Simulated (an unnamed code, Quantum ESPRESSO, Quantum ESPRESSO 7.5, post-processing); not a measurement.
# Charging Nb(110), 4 layers, one monolayer of N on longbridge sites

Aim: potential against charge for Nb(110), 4 layers, one monolayer of N on longbridge sites facing a metal electrode, and the capacitance that follows.

Main program and level: Quantum ESPRESSO 7.5; plane-wave DFT, PBE, GBRV ultrasoft pseudopotentials (geometry by the unnamed code with PAW datasets; geometry under PBE).

Report form: the programs' logs are mostly left out.

### 1. The structure

The cell holds 5 atoms: 4 Nb and 1 N. Its edges and angles: a = 2.858 Å, b = 2.858 Å, c = 25.000 Å, α = 90.0°, β = 90.0°, γ = 70.5°. It derives from Nb. Vacuum lies along c.

Structure file:

```
CELL_PARAMETERS angstrom
2.33345 -1.65000 0.00000
2.33345 1.65000 0.00000
0.00000 0.00000 25.00036
ATOMIC_POSITIONS crystal
Nb 0.00000 0.00000 0.31200
Nb 0.50000 0.50000 0.40533
Nb 0.00000 0.00000 0.49867
Nb 0.50000 0.50000 0.59201
N 0.00000 0.00000 0.65894
```

This run has no spin polarisation although its electron count is odd. A spin-polarised state was not tried and may lie lower.

### 2. Relaxation with the unnamed code

The geometry comes first, from a plane-wave PAW code, so that the later runs on this slab share one structure.

Contents of input.yaml:

```yaml
crystal:
  lattice:
    - [2.3334523779, -1.65, 0.0]
    - [2.3334523779, 1.65, 0.0]
    - [0.0, 0.0, 25.0003571337]
  atoms:
    - { symbol: Nb, position: [0.0, 0.0, 0.311995543] }
    - { symbol: Nb, position: [0.5, 0.5, 0.4053323048] }
    - { symbol: Nb, position: [0.0, 0.0, 0.4986690666] }
    - { symbol: Nb, position: [0.5, 0.5, 0.5920058283] }
    - { symbol: "N", position: [0.0, 0.0, 0.6589376743] }
kpoints:
  mp_grid: { grid: [10, 10, 1] }
hamiltonian:
  xc: pbe
scf:
  occupations: { method: fermi_dirac, width: 0.1 }
  convergence: { dr2_threshold: 1.0e-08 }
efield:
  axis: 3
  dipole_correction: true
  ramp_position: 0.97
  ramp_width: 0.04
relax:
  f_tol: 0.01
  constraints: [{ sites: [0, 1] }]
output:
  write_potential: true
  write_density: true
  volumetric_format: npy
```

Launch:

```
dft run input.yaml --threads 2 --pin off --max-ram 4096MiB --backend cpu --events-out ev --progress --plain --runs-dir out
```

It took 1.7 min on 2 threads of Arm Neoverse N1, shared host; peak memory 0.49 GiB; 3.4 min of CPU time.

Relaxation path:

| step | energy less that of the first step (eV) | largest force component (eV/Å) |
| --- | --- | --- |
| 1 | 0.0000 | 4.7844 |
| 2 | -1.6262 | 3.4462 |
| 3 | -2.1979 | 0.5746 |
| 4 | -2.2038 | 0.6437 |
| 5 | -2.2256 | 0.1317 |
| 6 | -2.2270 | 0.0228 |
| 7 | -2.2270 | 0.0078 |

The atoms that moved most (Å):

| atom | dx | dy | dz | length |
| --- | --- | --- | --- | --- |
| N5 | 0.000 | 0.000 | -0.532 | 0.532 |
| Nb4 | 0.000 | 0.000 | 0.164 | 0.164 |
| Nb3 | 0.000 | 0.000 | -0.018 | 0.018 |

Final coordinates:

```cif
data_structure
_symmetry_space_group_name_H-M 'P 1'
_symmetry_Int_Tables_number 1
_cell_length_a 2.8579
_cell_length_b 2.8579
_cell_length_c 25.0004
_cell_angle_alpha 90.000
_cell_angle_beta 90.000
_cell_angle_gamma 70.529
_cell_volume 192.51
loop_
_atom_site_label
_atom_site_type_symbol
_atom_site_fract_x
_atom_site_fract_y
_atom_site_fract_z
_atom_site_occupancy
Nb1 Nb 0.00000 0.00000 0.31200 1
Nb2 Nb 0.50000 0.50000 0.40533 1
Nb3 Nb 0.00000 0.00000 0.49796 1
Nb4 Nb 0.50000 0.50000 0.59858 1
N5 N 0.00000 0.00000 0.63766 1
```

The relaxation lowers the energy by 445 meV an atom. Held were the atoms numbered 1 and 2; the forces quoted are those on the free ones.

Read from the output:

- free energy: -18592.2531 eV
- energy at zero smearing: -18592.1699 eV
- smearing term TS: 0.1665 eV
- Fermi energy: 3.905 eV
- symmetry operations: 4
- work function of the upper face: 6.219 eV
- work function of the lower face: 4.563 eV
- dipole along the normal: -0.07046 e·Å

### 3. Ground state: charge -0.0231 e

ESM with bc3 puts vacuum below and a metal electrode at the cell's upper end, z = c/2, which holds the counter charge and sets the zero of potential. tot_charge counts missing electrons, so a negative value adds electrons. The energies and forces that the log prints for charged cells are not used here.

Level of this step: plane-wave DFT, PBE, GBRV ultrasoft pseudopotentials (Quantum ESPRESSO 7.5).

Contents of q0.in:

```
&control
  prefix = 'q0'
  outdir = './out'
  pseudo_dir = './pseudo'
  calculation = 'scf'
  tprnfor = .true.
/
&system
  ibrav = 0
  nat = 5
  ntyp = 2
  ecutwfc = 40
  ecutrho = 200
  occupations = 'smearing'
  smearing = 'mv'
  degauss = 0.02
  assume_isolated = 'esm'
  esm_bc = 'bc3'
  tot_charge = -0.0231
/
&electrons
  conv_thr = 1e-08
  mixing_beta = 0.4
  electron_maxstep = 120
  mixing_mode = 'local-TF'
/
ATOMIC_SPECIES
  Nb  92.9064  nb_pbe_v1.uspp.F.UPF
  N   14.0070  n_pbe_v1.2.uspp.F.UPF
CELL_PARAMETERS angstrom
  2.33345237790000 -1.65000000000000 0.00000000000000
  2.33345237790000 1.65000000000000 0.00000000000000
  0.00000000000000 0.00000000000000 25.00035713370000
ATOMIC_POSITIONS crystal
  Nb  0.000000000000 0.000000000000 -0.036299549371
  Nb  0.500000000000 0.500000000000 0.057037212429
  Nb  0.000000000000 0.000000000000 0.149662488472
  Nb  0.500000000000 0.500000000000 0.250285912068
  N   0.000000000000 0.000000000000 0.289359934315
K_POINTS automatic
  10 10 1 0 0 0
```

Launch:

```
OMP_NUM_THREADS=1 mpirun -n 2 pw.x -nk 2 -in q0.in > q0.out
```

Read from the output:

- Fermi energy: -3.770 eV
- vacuum line at the lower end of the cell, over the Fermi level: 4.642 eV
- slope of the potential above: -0.5429 eV/Å
- vacuum line at the upper end of the cell, over the Fermi level: 3.769 eV

The potential energy, planar mean oscillates, so the rows of the table below give means over windows of 2.43 Å about each position, cut where the curve ends. Its maxima inside the range that stand out by 2 % of the span (Å: eV): 0.2: -1.16, 2.5: -1.29, 5.0: -0.252, 8.8: 5.60. Its minima: -0.9: -31.2, 1.4: -31.0, 3.7: -31.0, 6.2: -32.2.

Electrostatic potential energy of an electron; zero at the Fermi level. Potential energy, planar mean against z; means over each step:

| z (Å) | potential energy, planar mean (eV) |
| --- | --- |
| -11.29 | 4.64 |
| -8.86 | 4.64 |
| -6.43 | 4.64 |
| -4.00 | 4.46 |
| -1.57 | -11.5 |
| 0.86 | -13.7 |
| 3.29 | -13.6 |
| 5.72 | -14.2 |
| 8.15 | 0.211 |
| 10.58 | 4.81 |

The run needed 34 iterations to bring the estimated error under 1e-08 Ry.

Inside the slab this potential holds the local part of the pseudopotentials, which can be repulsive at the nuclei; only its value in the vacuum has a meaning of its own.

Gauss's law asks for a slope of 180.95 q/A = -0.543 eV/Å in the gap; the run gives -0.543.

### 4. Ground state: charge -0.0116 e

The charge is stepped; where the run before has converged, its density is the start.

q1.in is the input of step 3 with these lines changed:

```diff
@@ -1,3 +1,3 @@
 &control
-  prefix = 'q0'
+  prefix = 'q1'
   outdir = './out'
@@ -18,3 +18,3 @@
   esm_bc = 'bc3'
-  tot_charge = -0.0231
+  tot_charge = -0.0116
 /
@@ -25,2 +25,3 @@
   mixing_mode = 'local-TF'
+  startingpot = 'file'
 /
```

Launch:

```
cp -r out/q0.save out/q1.save
OMP_NUM_THREADS=1 mpirun -n 2 pw.x -nk 2 -in q1.in > q1.out
```

This step gave:

```
Fermi energy                                                   : -4.991 eV
slope of the potential above                                   : -0.2726 eV/Å
vacuum line at the upper end of the cell, over the Fermi level : 4.991 eV
```

The electrode's potential over the Fermi level goes from 3.769 to 4.991 eV, the far face's from 4.642 to 4.642 eV.

### 5. Ground state

q2.in is the input of step 4 with these lines changed:

```diff
@@ -1,3 +1,3 @@
 &control
-  prefix = 'q1'
+  prefix = 'q2'
   outdir = './out'
@@ -18,3 +18,3 @@
   esm_bc = 'bc3'
-  tot_charge = -0.0116
+  tot_charge = 0.0
 /
```

Launch:

```
cp -r out/q1.save out/q2.save
OMP_NUM_THREADS=1 mpirun -n 2 pw.x -nk 2 -in q2.in > q2.out
```

This step gave:

| Item | Value |
| --- | --- |
| Fermi energy | -6.230 eV |
| vacuum line at the lower end of the cell, over the Fermi level | 4.637 eV |
| slope of the potential above | 3.42e-5 eV/Å |
| vacuum line at the upper end of the cell, over the Fermi level | 6.230 eV |

The run needed 31 iterations to bring the estimated error under 1e-08 Ry.

The electrode's potential over the Fermi level goes from 4.991 to 6.230 eV, the far face's from 4.642 to 4.637 eV.

### 6. SCF with pw.x: charge 0.0116 e

q3.in is the input of step 5 with these lines changed:

```diff
@@ -1,3 +1,3 @@
 &control
-  prefix = 'q2'
+  prefix = 'q3'
   outdir = './out'
@@ -18,3 +18,3 @@
   esm_bc = 'bc3'
-  tot_charge = 0.0
+  tot_charge = 0.0116
 /
```

Launch:

```
cp -r out/q2.save out/q3.save
OMP_NUM_THREADS=1 mpirun -n 2 pw.x -nk 2 -in q3.in > q3.out
```

This step gave:

```
Fermi energy                                                   : -7.474 eV
vacuum line at the lower end of the cell, over the Fermi level : 4.643 eV
slope of the potential above                                   : 0.2727 eV/Å
vacuum line at the upper end of the cell, over the Fermi level : 7.474 eV
```

The electrode's potential over the Fermi level goes from 6.230 to 7.474 eV, the far face's from 4.637 to 4.643 eV.

### 7. SCF with pw.x: charge 0.0231 e

q4.in is the input of step 6 with these lines changed:

```diff
@@ -1,3 +1,3 @@
 &control
-  prefix = 'q3'
+  prefix = 'q4'
   outdir = './out'
@@ -18,3 +18,3 @@
   esm_bc = 'bc3'
-  tot_charge = 0.0116
+  tot_charge = 0.0231
 /
```

Launch:

```
cp -r out/q3.save out/q4.save
OMP_NUM_THREADS=1 mpirun -n 2 pw.x -nk 2 -in q4.in > q4.out
```

Read from the output:

| Quantity | Value |
| --- | --- |
| Fermi energy | -8.710 eV |
| vacuum line at the lower end of the cell, over the Fermi level | 4.639 eV |
| slope of the potential above | 0.5430 eV/Å |
| vacuum line at the upper end of the cell, over the Fermi level | 8.710 eV |

The electrode's potential over the Fermi level goes from 7.474 to 8.710 eV, the far face's from 4.643 to 4.639 eV.

### 8. Ground state: charge 0.0462 e

q5.in is the input of step 7 with these lines changed:

```diff
@@ -1,3 +1,3 @@
 &control
-  prefix = 'q4'
+  prefix = 'q5'
   outdir = './out'
@@ -18,3 +18,3 @@
   esm_bc = 'bc3'
-  tot_charge = 0.0231
+  tot_charge = 0.0462
 /
```

Launch:

```
cp -r out/q4.save out/q5.save
OMP_NUM_THREADS=1 mpirun -n 2 pw.x -nk 2 -in q5.in > q5.out
```

Numbers from this step:

| Item | Value |
| --- | --- |
| Fermi energy | -11.21 eV |
| vacuum line at the lower end of the cell, over the Fermi level | 4.638 eV |
| slope of the potential above | 1.086 eV/Å |
| vacuum line at the upper end of the cell, over the Fermi level | 11.21 eV |

The electrode's potential over the Fermi level goes from 8.710 to 11.208 eV, the far face's from 4.639 to 4.638 eV.

Gauss's law asks for a slope of 180.95 q/A = 1.086 eV/Å in the gap; the run gives 1.086.

Each curve counts from the Fermi level of its own run.

The potential energy (potential at -0.0231 e) oscillates, so the rows of the table below give means over windows of 2.43 Å about each position, cut where the curve ends. Its maxima inside the range that stand out by 2 % of the span (Å: eV): 0.2: -1.16, 2.5: -1.29, 5.0: -0.252, 8.8: 5.60. Its minima: -0.9: -31.2, 1.4: -31.0, 3.7: -31.0, 6.2: -32.2.

The runs together. Table of potential energy by z; means over each step:

| z (Å) | potential at -0.0231 e (eV) | potential at -0.0116 e (eV) | potential at 0 e (eV) | potential at 0.0116 e (eV) | potential at 0.0231 e (eV) | potential at 0.0462 e (eV) |
| --- | --- | --- | --- | --- | --- | --- |
| -11.29 | 4.64 | 4.64 | 4.64 | 4.64 | 4.64 | 4.64 |
| -8.86 | 4.64 | 4.64 | 4.64 | 4.64 | 4.64 | 4.64 |
| -6.43 | 4.64 | 4.64 | 4.64 | 4.64 | 4.64 | 4.64 |
| -4.00 | 4.46 | 4.46 | 4.46 | 4.46 | 4.46 | 4.46 |
| -1.57 | -11.5 | -11.5 | -11.5 | -11.5 | -11.5 | -11.5 |
| 0.86 | -13.7 | -13.7 | -13.7 | -13.7 | -13.7 | -13.7 |
| 3.29 | -13.6 | -13.6 | -13.7 | -13.6 | -13.7 | -13.7 |
| 5.72 | -14.2 | -14.2 | -14.2 | -14.1 | -14.2 | -14.1 |
| 8.15 | 0.211 | 0.348 | 0.489 | 0.632 | 0.773 | 1.07 |
| 10.58 | 4.81 | 5.51 | 6.23 | 6.95 | 7.67 | 9.13 |

### 9. Potential against charge, and the capacitance

Read from the output:

| Quantity | Value |
| --- | --- |
| mean capacitance (straight-line fit) | 1.938 μF/cm² |
| effective gap ε₀/C | 4.568 Å |

Electrode's potential less the Fermi level against charge of the slab:

| charge of the slab (1e13 e/cm²) | electrode's potential less the Fermi level (eV) |
| --- | --- |
| -3.00 | 3.77 |
| -1.51 | 4.99 |
| 0.00 | 6.23 |
| 1.51 | 7.47 |
| 3.00 | 8.71 |
| 6.00 | 11.2 |

Table of differential capacitance by charge of the slab:

| charge of the slab (1e13 e/cm²) | differential capacitance (μF/cm²) |
| --- | --- |
| -2.25 | 1.96 |
| -0.75 | 1.95 |
| 0.75 | 1.94 |
| 2.25 | 1.94 |
| 4.50 | 1.92 |

### 10. Ground state: constant Fermi level -3.0 eV

GC-SCF turns the question round: the Fermi level is set (gcscf_mu, against the electrode) and the charge is found.

mu0.in is the input of step 8 with these lines changed:

```diff
@@ -1,3 +1,3 @@
 &control
-  prefix = 'q5'
+  prefix = 'mu0'
   outdir = './out'
@@ -18,10 +18,14 @@
   esm_bc = 'bc3'
-  tot_charge = 0.0462
+  lgcscf = .true.
+  gcscf_mu = -3.0
+  gcscf_conv_thr = 0.001
 /
 &electrons
-  conv_thr = 1e-08
-  mixing_beta = 0.4
-  electron_maxstep = 120
-  mixing_mode = 'local-TF'
-  startingpot = 'file'
+  conv_thr = 1e-09
+  mixing_beta = 0.2
+  electron_maxstep = 160
+  mixing_mode = 'TF'
+  diagonalization = 'rmm-davidson'
+  diago_rmm_conv = .false.
+  diago_full_acc = .true.
 /
```

Launch:

```
OMP_NUM_THREADS=1 mpirun -n 2 pw.x -nk 2 -in mu0.in > mu0.out
```

Read from the output:

* Fermi energy: -3 eV
* charge found by GC-SCF: -0.03038 e
* vacuum line at the lower end of the cell, over the Fermi level: 4.645 eV
* slope of the potential above: -0.7140 eV/Å
* vacuum line at the upper end of the cell, over the Fermi level: 2.999 eV

Electrostatic potential energy of an electron; zero at the Fermi level. Potential energy, planar mean against z:

| z (Å) | potential energy, planar mean (eV) |
| --- | --- |
| -12.5 | 4.64 |
| -12.0 | 4.64 |
| -11.5 | 4.64 |
| -11.0 | 4.64 |
| -10.5 | 4.64 |
| -10.0 | 4.64 |
| -9.5 | 4.64 |
| -9.0 | 4.64 |
| -8.5 | 4.64 |
| -8.0 | 4.64 |
| -7.5 | 4.64 |
| -7.0 | 4.64 |
| -6.5 | 4.64 |
| -6.0 | 4.64 |
| -5.5 | 4.64 |
| -5.0 | 4.64 |
| -4.5 | 4.62 |
| -4.0 | 4.58 |
| -3.5 | 4.45 |
| -3.0 | 4.05 |
| -2.5 | 2.88 |
| -2.0 | -0.414 |
| -1.5 | -11.5 |
| -1.0 | -30.3 |
| -0.5 | -19.5 |
| 0.0 | -2.79 |
| 0.5 | -2.66 |
| 1.0 | -18.5 |
| 1.5 | -30.6 |
| 2.0 | -12.1 |
| 2.5 | -1.52 |
| 3.0 | -6.17 |
| 3.5 | -26.3 |
| 4.0 | -25.7 |
| 4.5 | -5.55 |
| 5.0 | -0.293 |
| 5.5 | -6.34 |
| 6.0 | -26.7 |
| 6.5 | -28.0 |
| 7.0 | -14.8 |
| 7.5 | -6.03 |
| 8.0 | 3.68 |
| 8.5 | 5.37 |
| 9.0 | 5.40 |
| 9.5 | 5.12 |
| 10.0 | 4.78 |
| 10.5 | 4.43 |
| 11.0 | 4.07 |
| 11.5 | 3.71 |
| 12.0 | 3.36 |

Gauss's law asks for a slope of 180.95 q/A = -0.714 eV/Å in the gap; the run gives -0.714.

### 11. Ground state: constant Fermi level -5.5 eV

mu1.in is the input of step 10 with these lines changed:

```diff
@@ -1,3 +1,3 @@
 &control
-  prefix = 'mu0'
+  prefix = 'mu1'
   outdir = './out'
@@ -19,3 +19,3 @@
   lgcscf = .true.
-  gcscf_mu = -3.0
+  gcscf_mu = -5.5
   gcscf_conv_thr = 0.001
```

Launch:

```
OMP_NUM_THREADS=1 mpirun -n 2 pw.x -nk 2 -in mu1.in > mu1.out
```

Read from the output:

| Item | Value |
| --- | --- |
| Fermi energy | -5.500 eV |
| charge found by GC-SCF | -0.006825 e |
| vacuum line at the lower end of the cell, over the Fermi level | 4.639 eV |
| slope of the potential above | -0.1604 eV/Å |
| vacuum line at the upper end of the cell, over the Fermi level | 5.500 eV |

Gauss's law asks for a slope of 180.95 q/A = -0.160 eV/Å in the gap; the run gives -0.160.

[end of part 1 of 2]

[Logs are printed without paths, hosts, clocks, repeated set-up lines and the standing remarks that a program may print on its own settings, such as how far it seeks lower states.]

[Hosts, paths, dates, database ids (printed as entryN), source tags and the programs' standing remarks are cut or masked in the printed files.]

[Maps of the electrostatic potential energy from the unnamed code leave out the sawtooth potential of an applied field or a dipole correction, so their vacuum need not be flat; planar profiles and work functions include it.]
